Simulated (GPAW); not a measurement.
# Conductance and thermopower of a naphthalene-2,6-dithiol junction between aluminium chains from a single Breit-Wigner resonance

## What is wanted

We need the conductance and the thermopower of one naphthalene-2,6-dithiol molecule bound through its sulphur atoms to two aluminium chains. The first sets the current at a small bias, the second the voltage produced by a temperature difference.

Both depend on the transmission T(E) near the Fermi level E_F. If one molecular level governs it, three points on the nearest peak should suffice. The memo tests that shortcut against the full transmission function of the same model junction.

| quantity | symbol | value | unit | origin |
| --- | --- | --- | --- | --- |
| grid energy of the highest point of the peak, from the Fermi level | E_1 | 0.5500 | eV | computed [1] |
| grid step | δ | 0.05000 | eV | computed [1] |
| transmission per spin one step below that point | T_- | 0.4193 | – | computed [1] |
| transmission at that point | T_1 | 0.4262 | – | computed [1] |
| transmission one step above | T_+ | 0.3544 | – | computed [1] |
| temperature | Θ | 300 | K | chosen condition |
| level of the transmission function | level | PBE, dzp atomic-orbital basis | – | computed [1] |
| energy of the lowest transmission on the far side of the Fermi level | E_min | −0.650 | eV | computed [1] |
| transmission there | T_min | 1.70×10⁻¹³ | – | computed [1] |
| energy of the next maximum beyond it | E_next | −1.65 | eV | computed [1] |
| transmission there | T_next | 0.947 | – | computed [1] |

[1] Computed: GPAW 26.7.0, PAW setups; Landauer transmission from Green's functions with principal layers (ASE), zero bias.

Constants: ħ = 6.5821×10⁻¹⁶ eV s; G_0 = 7.7481×10⁻⁵ S; k_B = 8.6173×10⁻⁵ eV/K.

Energies are counted from E_F, and transmissions are per spin.

## One level between two leads

A level ε₀ is coupled by matrix elements V_k to lead states of energy ε_k. Eliminating the lead states leaves

G^r(E) = 1/[E − ε₀ − Σ_k |V_k|²/(E − ε_k + i0⁺)]

The imaginary part of the sum is −Γ/2, where Γ = Γ_L + Γ_R and each lead contributes 2π Σ_k |V_k|² δ(E − ε_k). The wide-band approximation enters here: the widths are taken as independent of energy, and the real part as a constant absorbed in ε₀. Then

G^r = 1/(E − ε₀ + iΓ/2)

T(E) = Γ_LΓ_R |G^r|² = Γ_LΓ_R/[(E − ε₀)² + Γ²/4]

The inverse is a parabola:

1/T = a(E − ε₀)² + 1/T_max

a = 1/(Γ_LΓ_R), 1/T_max = Γ²/(4Γ_LΓ_R) = aΓ²/4

Hence Γ = 2/√(aT_max). Since 4Γ_LΓ_R = Γ² − (Γ_L − Γ_R)², the height also gives the asymmetry:

T_max = 1 − [(Γ_L − Γ_R)/Γ]²

## From transmission to conductance and thermopower

For coherent, elastic transport the current is

I = (2e/h) ∫ T(E)(f_L − f_R) dE

up to the sign convention. A small bias and a T(E) that is smooth over the thermal window give G = G₀T(E_F).

With a temperature difference ΔΘ as well, to first order

f_L − f_R = (−∂f/∂E)[Δμ + (E − E_F)ΔΘ/Θ]

Define L_n = ∫ (E − E_F)ⁿ T(E)(−∂f/∂E) dE. Zero current requires L₀Δμ = −L₁ΔΘ/Θ. With Δμ = −eΔV and S = −ΔV/ΔΘ,

S = −L₁/(eΘL₀)

Now expand T(E) to first order about E_F. Then L₀ = T(E_F), and L₁ is (k_BΘ)² dT/dE times the integral

∫ u²eᵘ/(eᵘ + 1)² du = 4(1 − 1/2² + 1/3² − …) = π²/3

taken over all u. This gives Mott's formula:

S = −(π²k_B²Θ/3e) d ln T/dE

For the single level, at E_F = 0,

d ln T/dE = 2ε₀/(ε₀² + Γ²/4)

## Fixing the resonance

About the highest grid point E₁, write 1/T = 1/T₁ + b(E − E₁) + a(E − E₁)². The neighbours at ±δ give the curvature and the slope.

a = (1/T₋ + 1/T₊ − 2/T₁)/(2δ²)
= (1/0.4193 + 1/0.3544 − 2/0.4262)/(2 × 0.05000² eV²) = 102.8 eV⁻²

b = (1/T₊ − 1/T₋)/(2δ)
= (1/0.3544 − 1/0.4193)/(2 × 0.05000 eV) = 4.367 eV⁻¹

The minimum of the parabola gives the position and height of the resonance, and from these follows the width.

ε₀ = E₁ − b/(2a) = 0.5500 − 4.367/(2 × 102.8) = 0.5288 eV

T_max = 1/[1/T₁ − b²/(4a)] = 1/(1/0.4262 − 0.04638) = 0.435

Γ = 2/√(aT_max) = 2/√(102.8 × 0.435) = 0.299 eV

Read literally, the height implies

|Γ_L − Γ_R|/Γ = √(1 − 0.435) = 0.75

The probability of finding an electron on the level decays as exp(−Γt/ħ), so its lifetime is

τ = ħ/Γ = 6.5821×10⁻¹⁶ eV s/0.299 eV = 2.20×10⁻¹⁵ s = 2.20 fs

## The values at the Fermi level

T(E_F) = T_max(Γ/2)²/[ε₀² + (Γ/2)²] = 0.009722/0.3020 = 0.0322

G = G₀T(E_F) = 7.7481×10⁻⁵ S × 0.0322 = 2.49 µS

d ln T/dE = 2 × 0.5288 eV/0.3020 eV² = 3.50 eV⁻¹

In Mott's formula, k_B in eV/K turns the factor 1/e into volts:

S = −(π²/3) × (8.6173×10⁻⁵)² × 300 × 3.50 V/K = −25.7 µV/K

The sign is negative because the level is empty and lies above E_F.

full transmission and single resonance round the Fermi level (the reference) (computed: GPAW 26.7.0, PAW setups; Landauer transmission from Green's functions with principal layers (ASE), zero bias):

| E − E_F (eV) | T, full | T, single level |
| --- | --- | --- |
| −0.300 | 0.0193 | 0.0137 |
| −0.200 | 0.0346 | 0.0176 |
| −0.100 | 0.0558 | 0.0233 |
| 0 | 0.0758 | 0.0322 |
| 0.100 | 0.0931 | 0.0471 |
| 0.200 | 0.118 | 0.0745 |
| 0.250 | 0.139 | 0.0971 |
| 0.350 | 0.217 | 0.179 |
| 0.450 | 0.357 | 0.340 |
| 0.550 | 0.426 | 0.426 |
| 0.650 | 0.237 | 0.262 |

| quantity | this estimate | held against | unit | estimate less reference |
| --- | --- | --- | --- | --- |
| transmission at the Fermi level | 0.0322 | 0.0758 (a) | – | −0.0436 (−58 %) |
| thermopower | −25.7 | −18.2 (a) | µV/K | −7.50 (−41 %) |

(a) Full calculation, as in [1].

## How far one level carries

The reference is a computed Landauer transmission with all orbitals, at the PBE level, for the same unrelaxed geometry. The transport run evaluates its own thermopower at a lower temperature, so the reference value at 300 K is obtained by applying the integrals L₀ and L₁ to the computed transmission curve. At the top of the peak the single level agrees by construction, since it was fitted there. It stays close on the flanks but gives less than half of the transmission at E_F. It makes the thermopower 41 % too large in magnitude, with the right sign.

Mott's formula is not at fault. The difference of the full values at ±0.100 eV, divided by the energy interval and by the full value at E_F, gives a logarithmic slope of about 2.5 eV⁻¹, which puts Mott's thermopower at about −18 µV/K, in agreement with the full integrals. The error lies in the shape of the tail.

The missing transmission does not come from a separate channel that adds its own probability: in the full calculation nearly all of the transmission at E_F passes through a single eigenchannel. What raises the tail within that channel is not settled here. The square root of T at E_F is about 0.18 for the single level and 0.28 in the full calculation. A constant amplitude that fills this gap in phase would lower the logarithmic slope at E_F from 3.5 to about 2.3 eV⁻¹, close to the full value, but it fails at other energies: at −0.300 eV the gap between the two square roots is less than a quarter as wide, and the same constant would give more than twice the full transmission. The match in slope at one energy is therefore no evidence for such a term. Widths that change with energy, other molecular levels, or both could shape the tail, and the transmission curve alone does not separate them.

Further down, constant widths fail outright. At −0.650 eV the full transmission is 1.70×10⁻¹³. This is not an interference zero of the molecule: the full calculation shows that the narrow-band chains have no open channel at that energy. The lead bands that carry the current at E_F begin only a few tenths of an eV below it.

The asymmetry of 0.75 should not be read as one bad contact. It would mean couplings in a ratio of seven to one, whereas the molecule has an inversion centre and equivalent contacts must couple equally. The numerical broadening of 0.0001 eV is far too small to lower the peak, and the grid step is well below its width. The single-level picture is therefore incomplete even at the peak, and Γ and τ are effective parameters.

## The answer and its doubt

One resonance fixed at its peak gives the sign of the thermopower and the order of magnitude of the conductance, but not design values for either. For this model junction the full curve should be used: its transmission of 0.0758 at E_F, times G₀, gives a conductance of about 5.9 µS, and the integrals over it at 300 K give a thermopower of −18.2 µV/K.

For a real junction the level position is the larger doubt. PBE places frontier resonances too close to E_F, by roughly 1 eV in many molecular junctions. In the tail, G varies as 1/ε₀² and S as 1/ε₀. Moving the level up by 1 eV would lower the single-level conductance about eightfold and the thermopower about threefold.

A better prediction needs a relaxed contact, bulk aluminium electrodes, and level energies from a many-body calculation that includes screening by the metal. Measuring G and S on the same junction would test both the height and the slope of T(E).

## Use in an experiment

At 10 mV bias the single-level conductance means a current of about 25 nA, and the full curve about 60 nA. That is adequate for choosing an amplifier with a range spanning at least a factor of ten below these currents. For a 10 K difference, the thermovoltage is about 0.26 mV from the single level and 0.18 mV from the full curve. A voltmeter that resolves 0.01 mV leaves room for the threefold reduction.

The estimate should not be used to rank molecules by the power factor S²G. There it falls only about 15 % below the full calculation, because the excess in S² cancels most of the deficit in G.

Run time: 2.2 min on 1 thread of AMD EPYC 9R14 (Zen 4), shared host (GPAW, transmission, PBE, LCAO, Al6H3C5S, 30 atoms, k-mesh 1×1×2, basis dzp, transverse mesh 1×1).
